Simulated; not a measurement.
# How fast states decay through SrLiBr3

Aim: relax a made-up compound, SrLiBr3, and see how good a tunnel barrier it would be. It is built by putting Li for Cs in the CsSrBr3 structure of space group P1, with the volume rescaled by atomic radii. The parent structure comes from the Materials Project.

Program: an electronic-structure code. Level of theory: r2SCAN DFT, plane waves, PAW files, in the first sound run; inputs show where later runs differ. Results are calculated unless marked as measured.

The structure was built from a prototype and need not be the compound's stable phase.

### Step 1. The structure

It takes space group P1 (No. 1, triclinic). The conventional cell has a = 5.389 Å, b = 5.390 Å, c = 5.393 Å, α = 89.98°, β = 89.95°, γ = 89.95°. Li has 8 Br at 3.73 to 3.84 Å nearest. Nearest to Sr lie 6 Br at 2.69 to 2.70 Å. Nearest to Br lie 2 Sr at 2.70 Å. Nearest to Br lie 2 Sr at 2.69 to 2.70 Å. Br has 2 Sr at 2.69 to 2.70 Å nearest. It derives from CsSrBr3. Li for Cs in the CsSrBr3 structure of space group P1. Farther neighbours and most contacts between anions are not listed.

### Step 2. Relaxing the new crystal

The substituted atoms don't fit the parent's cell, so cell and atoms relax together. A small smearing keeps the run stable in case the gap closes on the way.

Input file input.yaml:

```yaml
crystal:
  lattice:
    - [5.388629033, 0.0, 0.0]
    - [0.0051181446, 5.3895539211, 0.0]
    - [0.0051493941, 0.0014990416, 5.3931812988]
  atoms:
    - { symbol: Li, position: [0.00468261, 0.00631598, 0.00266493] }
    - { symbol: Sr, position: [0.5130627, 0.50313737, 0.49992749] }
    - { symbol: Br, position: [0.51596495, 0.50584151, 0.99977159] }
    - { symbol: Br, position: [0.0133967, 0.49210438, 0.4945629] }
    - { symbol: Br, position: [0.51289203, 0.00260076, 0.50307108] }
kpoints:
  mp_grid: { grid: [4, 4, 4] }
scf:
  occupations: { method: gaussian, width: 0.03 }
hamiltonian:
  xc: r2scan
output:
  forces: true
  stress: true
relax:
  f_tol: 0.02
  max_steps: 60
  cell: {}
```

Started as:

```sh
$ dft run input.yaml --threads 2 --pin off --max-ram 4096MiB --backend cpu --events-out ev --progress --plain --runs-dir out
```

Numbers of over 12 decimals in the logs are rounded to 6 here.

The log of the run:

```text
Engine: dft, aarch64-unknown-linux-gnu
Pseudopotentials: kind: paw
Pseudopotential: Li, paw, valence charge 3, recommended cutoff 500 eV (meta_gga), Li.paw
Pseudopotential: Sr, paw, valence charge 10, recommended cutoff 500 eV (meta_gga), Sr.paw
Pseudopotential: Br, paw, valence charge 7, recommended cutoff 500 eV (meta_gga), Br.paw
Functional definition: r2SCAN
  parameter k0 = 0.174
  parameter k1 = 0.065
  parameter a1 = 4.9479
  exchange = r2scan_x(k0 = k0, k1 = k1, a1 = a1)
  correlation = r2scan_c
Crystal: 5 atoms, lattice volume = 156.630 Å³
Basis set: ecut = 500 eV, 3911 PW (Γ), exchange–correlation on 160×160×160 points (64 copies of the dense FFT grid, shifted against one another)
Bands: 22, of which v1, the nominal top of the filled ones, is band 17 counted from 1 (16 counted from 0)
Symmetry: 1 space group operations
Space group: P1 (ITA 1), of the structure as read, at distance tolerance 5.4e-5 Å
k-points: 36 of 64 (time reversal used)
Non-local potential: Li, projectors of the file, l = 0: 3, l = 1: 2, l = 2: 1
Non-local potential: Sr, projectors of the file, l = 0: 3, l = 1: 2, l = 2: 2
Non-local potential: Br, projectors of the file, l = 0: 2, l = 1: 2, l = 2: 2
PAW form: soft (Blöchl's): semilocal exchange-correlation on the pseudo side does not see the compensation charge
PAW frozen core: Sr, regenerated for the run's functional (the file was generated under x = pbe(κ = 0.804, μ = 0.219515), c = pbe(β = 0.066725))
PAW frozen core: Br, regenerated for the run's functional (the file was generated under x = pbe(κ = 0.804, μ = 0.219515), c = pbe(β = 0.066725))
PAW one-centre angular grid: Li, 302 points (default); XC on 327 of its mesh's 2665 points in the sphere
PAW one-centre angular grid: Sr, 302 points (default); XC on 160 Gauss nodes
PAW one-centre angular grid: Br, 302 points (default); XC on 160 Gauss nodes
Initial density: superposition of atomic densities (neutral atoms: chi_scale 0, normalization atom), corrected by the library's trained network
Initial wavefunctions: pseudopotential atomic-orbital guess
Functional: x = r2scan, c = r2scan; τ floored in thin density (d = 2e-4 eV/Å³)
SCF iter   1: F=—  HF=-12146.381942 eV  |F-HF|=—  |Δ(HF+E_count)|=         —  Δρ=2.52e-3  dr2=1.27e-2  dr2_τ=3.36e-2  ethr=1.77e-3  ⟨swp⟩=10.1  Hψ=5629  notcnv=0
preconditioner: auto → Resta (q_TF=auto, 2.115 Å⁻¹)  ε∞=2.6  [insulator: Δε(μ)=3.638 eV  Ē_g=12.826 eV  σ=0.030 eV  W_gap=1.00  n_scr=26 (ndim 8)  ℏωp=16.3 eV  f_vac=0.122  D(μ)=0.00/eV (n_scr^D=0)  ε∞_Penn≈2.6]
SCF iter   2: F=—  HF=-12146.480362 eV  |F-HF|=—  |Δ(HF+E_count)|=   9.84e-2  Δρ=1.51e-3  dr2=3.52e-3  dr2_τ=2.69e-4  ethr=3.73e-5  ⟨swp⟩=3.0  Hψ=1977  notcnv=0  defer=36
SCF iter   3: F=—  HF=-12146.481700 eV  |F-HF|=—  |Δ(HF+E_count)|=   1.34e-3  Δρ=2.00e-4  dr2=8.29e-5  dr2_τ=1.15e-5  ethr=1.04e-5  ⟨swp⟩=2.8  Hψ=1565  notcnv=0
automatic band count: iteration 3 solves 21 bands in place of 22: the levels show a gap, and the empty bands left out lie too high to hold charge; the band table lists the bands solved (type scf.n_extra_bands for more)
SCF iter   4: F=—  HF=-12146.481804 eV  |F-HF|=—  |Δ(HF+E_count)|=   1.05e-4  Δρ=5.56e-5  dr2=7.09e-6  dr2_τ=2.51e-7  ethr=2.44e-7  ⟨swp⟩=2.0  Hψ=1368  notcnv=0
SCF iter   5: F=—  HF=-12146.481810 eV  |F-HF|=—  |Δ(HF+E_count)|=   6.17e-6  Δρ=1.08e-5  dr2=4.43e-7  dr2_τ=3.55e-8  ethr=2.09e-8  ⟨swp⟩=2.1  Hψ=1289  notcnv=0
SCF iter   6: F=-12146.481810 eV  HF=-12146.481810 eV  |F-HF|=5.46e-9  |Δ(HF+E_count)|=   9.98e-8  Δρ=3.13e-6  dr2=2.69e-8  dr2_τ=1.88e-9  ethr=2.94e-10  ⟨swp⟩=5.0  Hψ=3187  notcnv=0
SCF 1 converged in 6 iterations: F = -12146.481810 eV  dr2 = 2.69e-8
  greatest PAW one-centre occupation: 0.999 electrons in one spin orbital (limit 2), on the Li atom at site 0 (counted from 0), in its partial waves of l = 0
relax step   1: F+E_penalty+E_count = -12146.48181037 eV  Δ(F+E_penalty+E_count) = +0.000e0 eV  max|allowed force component| = 7.004e-2 eV/Å  Δτ_max = 0.0000 Å  P = +9.955 GPa  Ω = 156.630 Å³  (6 SCF iters, dr2 threshold 1.00e-7 eV, accepted)
Crystal: 5 atoms, lattice volume = 180.587 Å³
Basis set: ecut = 500 eV, 4625 PW (Γ), exchange–correlation on 160×160×160 points (64 copies of the dense FFT grid, shifted against one another)
Initial density: handed on by an earlier stage of this run
Initial wavefunctions: those handed on with the density
iter 1 solved again at ethr=4.41e-4 eV; its pass at ethr=3.10e-3 eV (dr2=1.50e-1 eV) is discarded
SCF iter   1: F=—  HF=-12146.942623 eV  |F-HF|=—  |Δ(HF+E_count)|=         —  Δρ=5.08e-3  dr2=1.53e-1  dr2_τ=1.96e-1  ethr=4.41e-4  ⟨swp⟩=1.1  Hψ=5124  notcnv=0
automatic band count: iteration 1 solves 20 bands in place of 22: the levels show a gap, and the empty bands left out lie too high to hold charge; the band table lists the bands solved (type scf.n_extra_bands for more)
preconditioner: auto → Resta (q_TF=auto, 2.065 Å⁻¹)  ε∞=2.7  [insulator: Δε(μ)=3.374 eV  Ē_g=11.712 eV  σ=0.030 eV  W_gap=1.00  n_scr=26 (ndim 8)  ℏωp=15.1 eV  f_vac=0.198  D(μ)=0.00/eV (n_scr^D=0)  ε∞_Penn≈2.7]
SCF iter   2: F=—  HF=-12147.461062 eV  |F-HF|=—  |Δ(HF+E_count)|=   5.18e-1  Δρ=2.82e-3  dr2=5.28e-2  dr2_τ=3.88e-4  ethr=4.41e-4  ⟨swp⟩=4.2  Hψ=1493  notcnv=0  defer=2
SCF iter   3: F=—  HF=-12147.438718 eV  |F-HF|=—  |Δ(HF+E_count)|=   2.23e-2  Δρ=1.01e-3  dr2=1.57e-3  dr2_τ=3.42e-4  ethr=1.55e-4  ⟨swp⟩=5.2  Hψ=1920  notcnv=0  defer=3
SCF iter   4: F=—  HF=-12147.439284 eV  |F-HF|=—  |Δ(HF+E_count)|=   5.66e-4  Δρ=3.84e-4  dr2=2.78e-4  dr2_τ=1.75e-5  ethr=4.62e-6  ⟨swp⟩=2.2  Hψ=1546  notcnv=0
SCF iter   5: F=—  HF=-12147.439453 eV  |F-HF|=—  |Δ(HF+E_count)|=   1.69e-4  Δρ=9.63e-5  dr2=2.64e-5  dr2_τ=4.14e-6  ethr=8.18e-7  ⟨swp⟩=2.0  Hψ=1385  notcnv=0
SCF iter   6: F=—  HF=-12147.439456 eV  |F-HF|=—  |Δ(HF+E_count)|=   2.97e-6  Δρ=2.56e-5  dr2=2.11e-6  dr2_τ=4.52e-7  ethr=7.77e-8  ⟨swp⟩=2.1  Hψ=1241  notcnv=0
SCF iter   7: F=-12147.439457 eV  HF=-12147.439457 eV  |F-HF|=7.28e-8  |Δ(HF+E_count)|=   1.19e-6  Δρ=7.28e-6  dr2=1.79e-7  dr2_τ=9.50e-9  ethr=1.47e-9  ⟨swp⟩=5.0  Hψ=3007  notcnv=0
SCF 2 converged in 7 iterations: F = -12147.439457 eV  dr2 = 1.79e-7
relax step   2: F+E_penalty+E_count = -12147.43945684 eV  Δ(F+E_penalty+E_count) = -9.576e-1 eV  max|allowed force component| = 4.437e-2 eV/Å  Δτ_max = 0.0118 Å  P = +3.588 GPa  Ω = 180.587 Å³  energy of the carried Pulay correction = -2.823e-3 eV  (7 SCF iters, dr2 threshold 5.00e-7 eV, accepted)
Crystal: 5 atoms, lattice volume = 197.619 Å³
[...]
relax step   6: F+E_penalty+E_count = -12147.95158609 eV  Δ(F+E_penalty+E_count) = -1.302e-1 eV  max|allowed force component| = 3.337e-1 eV/Å  Δτ_max = 0.1964 Å  P = -0.401 GPa  Ω = 211.922 Å³  energy of the carried Pulay correction = -5.967e-3 eV  (6 SCF iters, dr2 threshold 5.00e-7 eV, accepted)
relax step   7: F+E_penalty+E_count = -12148.12724082 eV  Δ(F+E_penalty+E_count) = -1.757e-1 eV  max|allowed force component| = 4.197e-1 eV/Å  Δτ_max = 0.1963 Å  P = -0.438 GPa  Ω = 212.350 Å³  energy of the carried Pulay correction = -6.006e-3 eV  (6 SCF iters, dr2 threshold 5.00e-7 eV, accepted)
relax step   8: F+E_penalty+E_count = -12148.33192456 eV  Δ(F+E_penalty+E_count) = -2.047e-1 eV  max|allowed force component| = 4.486e-1 eV/Å  Δτ_max = 0.1958 Å  P = -0.397 GPa  Ω = 212.679 Å³  energy of the carried Pulay correction = -6.036e-3 eV  (6 SCF iters, dr2 threshold 5.00e-7 eV, accepted)
relax step   9: F+E_penalty+E_count = -12148.51848930 eV  Δ(F+E_penalty+E_count) = -1.866e-1 eV  max|allowed force component| = 3.778e-1 eV/Å  Δτ_max = 0.1954 Å  P = -0.218 GPa  Ω = 213.056 Å³  energy of the carried Pulay correction = -6.071e-3 eV  (6 SCF iters, dr2 threshold 5.00e-7 eV, accepted)
relax step  10: F+E_penalty+E_count = -12148.65992350 eV  Δ(F+E_penalty+E_count) = -1.414e-1 eV  max|allowed force component| = 3.885e-1 eV/Å  Δτ_max = 0.1953 Å  P = +0.097 GPa  Ω = 212.705 Å³  energy of the carried Pulay correction = -6.039e-3 eV  (6 SCF iters, dr2 threshold 5.00e-7 eV, accepted)
relax step  11: F+E_penalty+E_count = -12148.75198069 eV  Δ(F+E_penalty+E_count) = -9.206e-2 eV  max|allowed force component| = 1.132e-1 eV/Å  Δτ_max = 0.1958 Å  P = +0.290 GPa  Ω = 213.237 Å³  energy of the carried Pulay correction = -6.087e-3 eV  (6 SCF iters, dr2 threshold 5.00e-7 eV, accepted)
relax step  12: F+E_penalty+E_count = -12148.79148230 eV  Δ(F+E_penalty+E_count) = -3.950e-2 eV  max|allowed force component| = 4.745e-2 eV/Å  Δτ_max = 0.1450 Å  P = -0.113 GPa  Ω = 221.184 Å³  energy of the carried Pulay correction = -6.798e-3 eV  (6 SCF iters, dr2 threshold 5.00e-7 eV, accepted)
relax step  13: F+E_penalty+E_count = -12148.79869011 eV  Δ(F+E_penalty+E_count) = -7.208e-3 eV  max|allowed force component| = 2.144e-2 eV/Å  Δτ_max = 0.0551 Å  P = +0.067 GPa  Ω = 219.268 Å³  energy of the carried Pulay correction = -6.629e-3 eV  (6 SCF iters, dr2 threshold 1.41e-7 eV, accepted)
relax step  14: F+E_penalty+E_count = -12148.79924652 eV  Δ(F+E_penalty+E_count) = -5.564e-4 eV  max|allowed force component| = 1.161e-2 eV/Å  Δτ_max = 0.0091 Å  P = -0.003 GPa  Ω = 220.274 Å³  energy of the carried Pulay correction = -6.718e-3 eV  (6 SCF iters, dr2 threshold 5.68e-8 eV, accepted)
Basis set: ecut = 500 eV, 5575 PW (Γ), exchange–correlation on 180×180×180 points (64 copies of the dense FFT grid, shifted against one another)
Initial wavefunctions: pseudopotential atomic-orbital guess (no wavefunctions were taken with the density)
iter 1 solved again at ethr=8.64e-7 eV; its pass at ethr=3.10e-3 eV (dr2=2.94e-4 eV) is discarded
SCF iter   1: F=—  HF=-12148.802211 eV  |F-HF|=—  |Δ(HF+E_count)|=         —  Δρ=2.96e-4  dr2=2.14e-5  dr2_τ=1.14e-4  ethr=8.64e-7  ⟨swp⟩=4.0  Hψ=8252  notcnv=0
preconditioner: auto → Resta (q_TF=auto, 1.998 Å⁻¹)  ε∞=2.1  [insulator: Δε(μ)=4.877 eV  Ē_g=13.091 eV  σ=0.030 eV  W_gap=1.00  n_scr=26 (ndim 8)  ℏωp=13.7 eV  f_vac=0.278  D(μ)=0.00/eV (n_scr^D=0)  ε∞_Penn≈2.1]
SCF iter   2: F=—  HF=-12148.804994 eV  |F-HF|=—  |Δ(HF+E_count)|=   2.78e-3  Δρ=1.54e-4  dr2=5.58e-6  dr2_τ=1.83e-5  ethr=6.30e-8  ⟨swp⟩=2.0  Hψ=1584  notcnv=0
SCF iter   3: F=—  HF=-12148.805405 eV  |F-HF|=—  |Δ(HF+E_count)|=   4.11e-4  Δρ=1.52e-5  dr2=2.53e-7  dr2_τ=1.11e-7  ethr=1.64e-8  ⟨swp⟩=2.5  Hψ=1598  notcnv=0
SCF iter   4: F=—  HF=-12148.805359 eV  |F-HF|=—  |Δ(HF+E_count)|=   4.62e-5  Δρ=2.71e-6  dr2=1.79e-8  dr2_τ=1.33e-9  ethr=7.45e-10  ⟨swp⟩=2.6  Hψ=1306  notcnv=0
SCF iter   5: F=—  HF=-12148.805359 eV  |F-HF|=—  |Δ(HF+E_count)|=   1.58e-7  Δρ=5.11e-7  dr2=2.65e-9  dr2_τ=7.87e-11  ethr=5.27e-11  ⟨swp⟩=2.1  Hψ=1258  notcnv=0
SCF iter   6: F=—  HF=-12148.805359 eV  |F-HF|=—  |Δ(HF+E_count)|=   2.33e-8  Δρ=1.51e-7  dr2=1.19e-10  dr2_τ=8.70e-12  ethr=7.79e-12  ⟨swp⟩=2.0  Hψ=1332  notcnv=0
SCF iter   7: F=-12148.805359 eV  HF=-12148.805359 eV  |F-HF|=2.36e-11  |Δ(HF+E_count)|=  2.26e-10  Δρ=5.78e-8  dr2=1.22e-11  dr2_τ=9.84e-13  ethr=1.00e-12  ⟨swp⟩=5.8  Hψ=3143  notcnv=0
SCF 15 converged in 7 iterations: F = -12148.805359 eV  dr2 = 1.22e-11
relax step  15: F+E_penalty+E_count = -12148.80535926 eV  Δ(F+E_penalty+E_count) = -6.113e-3 eV  max|allowed force component| = 1.154e-2 eV/Å  Δτ_max = 0.0000 Å  P = -0.006 GPa  Ω = 220.274 Å³  stress off target by 2.87e-2 GPa  SCF on the basis re-selected at this cell (its energy is not comparable with the rows above)  (7 SCF iters)
basis re-selected at this cell: Δ(F+E_penalty+E_count) = -6.113e-3 eV, ΔP = -0.003 GPa vs the last step (what re-selecting the basis moved, of the pressure what is left beyond the Pulay correction that the steps carried, after the strain that the cell walked since its last selection, with what the two solves' SCF thresholds leave and, on support functions, any second-order correction that the steps lacked; it is no measure of the basis error at this ecutwfc). The dense FFT grid was sized anew with the basis: this SCF ran on 45×45×45 points, the steps before it on 40×40×40, so part of this shift can come from that change (see relax.cell in the input reference). [rest of the remark cut]
SCF converged after 7 iterations
Free energy (F): -12148.805359 eV
Harris-Foulkes:  -12148.805359 eV  (|F-HF|=2.36e-11)
Internal energy: -12148.805359 eV  (E = F + TS)
E sigma→0 (E₀):  -12148.805359 eV
Fermi energy:    1.572013 eV
--- Per-component energies (eV) ---
  E_band       = -384.419083
  E_kinetic    = 670.235738
  E_local      = -2242.176672  (includes V_loc(G=0)·N_el)
  E_nonlocal   = 377.867080
  E_hartree    = 704.900598
  E_xc         = -928.162390
  E_vxc        = -539.406119  (∫ρ·V_xc dr)
  E_paw        = -9547.865449  (= ΣΔE_a)
  E_vpaw       = -89.349634  (= ΣTr[D̂ρ^β])
  E_aug_tail   = -0.000102  (compensation charges beyond the density's cutoff)
  E_vtau       = 28.609390  (kinetic-family band-sum trace: ∫τ·v_τ [+ j·A + Jᵃ·Aᵃ] dr)
  E_ewald      = -1182.983544
  E_core_change = -0.620618  (= ΣΔE_core)
  E_smearing   = -0.000000  (= −TS)
  E_closure    = 0.000000  (closes the sum)
  Σ components = -12148.805359   (vs F -12148.805359, Δ=0.00e0)
--- Forces (eV/Å), atoms counted from 1 ---
  atom   1  Li    -0.00811759     0.00686256     0.00711976
  atom   2  Sr     0.01152881    -0.00937201    -0.01000618
  atom   3  Br    -0.00204699     0.00166930    -0.00075074
  atom   4  Br     0.00087850     0.00123933     0.00179134
  atom   5  Br    -0.00227547    -0.00043778     0.00185000
  max |Σ_I F_I| component: 3.86e-5 eV/Å
--- Stress (GPa, compression-positive) ---
       -0.004497       0.011811       0.011534
        0.011811      -0.007881      -0.010085
        0.011534      -0.010085      -0.006657
  P = ⅓ Tr σ = -0.0063 GPa (-0.063 kbar)
--- Relaxed structure (14 steps of the walk, 14 accepted, 1 SCFs on fresh bases) ---
  F+E_penalty+E_count = -12148.80535926 eV   max|allowed force component| = 1.154e-2 eV/Å   (the final SCF, on the basis selected at the relaxed cell)
  cell:  # Å, volume = 220.2743 Å³
    - [6.045108, -0.187322, -0.186184]
    - [-0.181613, 6.044563, 0.182781]
    - [-0.180617, 0.184583, 6.044733]
  atoms:
    - { symbol: Li, position: [-0.160102, 0.174418, 0.172306] }
    - { symbol: Sr, position: [0.532030, 0.481537, 0.479720] }
    - { symbol: Br, position: [0.575786, 0.437165, 0.976470] }
    - { symbol: Br, position: [0.035375, 0.438538, 0.435313] }
    - { symbol: Br, position: [0.576909, -0.021657, 0.436190] }
```

Wall time 2.8 min (2 threads of Arm Neoverse V2, shared host); peak memory 0.81 GiB; 5.5 min of CPU time.

The steps of the relaxation:

| step | energy less that of the first step (eV) | largest force component (eV/Å) | pressure (GPa) | volume (Å³) |
| --- | --- | --- | --- | --- |
| 1 | 0.0000 | 0.0700 | 9.96 | 156.63 |
| 2 | -0.9576 | 0.0444 | 3.59 | 180.59 |
| 3 | -1.1990 | 0.0718 | 1.05 | 197.62 |
| 4 | -1.2573 | 0.1402 | 0.10 | 206.73 |
| 5 | -1.3395 | 0.2481 | -0.27 | 210.66 |
| 6 | -1.4698 | 0.3337 | -0.40 | 211.92 |
| 7 | -1.6454 | 0.4197 | -0.44 | 212.35 |
| 8 | -1.8501 | 0.4486 | -0.40 | 212.68 |
| 9 | -2.0367 | 0.3778 | -0.22 | 213.06 |
| 10 | -2.1781 | 0.3885 | 0.10 | 212.70 |
| 11 | -2.2702 | 0.1132 | 0.29 | 213.24 |
| 12 | -2.3097 | 0.0475 | -0.11 | 221.18 |
| 13 | -2.3169 | 0.0214 | 0.07 | 219.27 |
| 14 | -2.3174 | 0.0116 | 0.00 | 220.27 |
| 15* | -2.3235 | 0.0115 | -0.01 | 220.27 |

Relaxation steps marked * repeat the geometry before them on a plane-wave basis chosen anew for their cell, so energy and pressure can jump there.

| cell as run | before | after | change |
| --- | --- | --- | --- |
| a (Å) | 5.389 | 6.051 | +12.3 % |
| b (Å) | 5.390 | 6.050 | +12.3 % |
| c (Å) | 5.393 | 6.050 | +12.2 % |
| α (°) | 89.98 | 86.47 | -3.9 % |
| β (°) | 89.95 | 93.53 | +4.0 % |
| γ (°) | 89.95 | 93.55 | +4.0 % |
| volume (Å³/atom) | 31.33 | 44.05 | +40.6 % |

The atoms that moved most (Å, as changes of fractional coordinates times the final cell):

| atom | dx | dy | dz | length |
| --- | --- | --- | --- | --- |
| Li1 | -1.057 | 1.078 | 1.087 | 1.861 |
| Br5 | 0.403 | -0.171 | -0.421 | 0.607 |
| Br3 | 0.378 | -0.431 | -0.165 | 0.596 |
| Br4 | 0.153 | -0.339 | -0.372 | 0.526 |
| Sr2 | 0.122 | -0.138 | -0.130 | 0.225 |

The relaxed structure:

```cif
data_structure
_symmetry_space_group_name_H-M 'P 1'
_symmetry_Int_Tables_number 1
_cell_length_a 6.0509
_cell_length_b 6.0501
_cell_length_c 6.0502
_cell_angle_alpha 86.471
_cell_angle_beta 93.527
_cell_angle_gamma 93.546
_cell_volume 220.27
loop_
_atom_site_label
_atom_site_type_symbol
_atom_site_fract_x
_atom_site_fract_y
_atom_site_fract_z
_atom_site_occupancy
Li1 Li 0.83990 0.17442 0.17231 1
Sr2 Sr 0.53203 0.48154 0.47972 1
Br3 Br 0.57579 0.43717 0.97647 1
Br4 Br 0.03538 0.43854 0.43531 1
Br5 Br 0.57691 0.97834 0.43619 1
```

This step gave:

```yaml
free_energy: -12148.8054 eV
fermi_energy: 1.572 eV
pressure: -0.006345 GPa
```

The largest force component on a free atom ends at 0.012 eV/Å.

(Part 1 of 3 ends here.)

[Logs are printed without paths, hosts, clocks, repeated set-up lines and the standing remarks that a program may print on its own settings, such as how far it seeks lower states.]

[Hosts, paths, dates, database ids (printed as entryN), source tags and the programs' standing remarks are cut or masked in the printed files.]
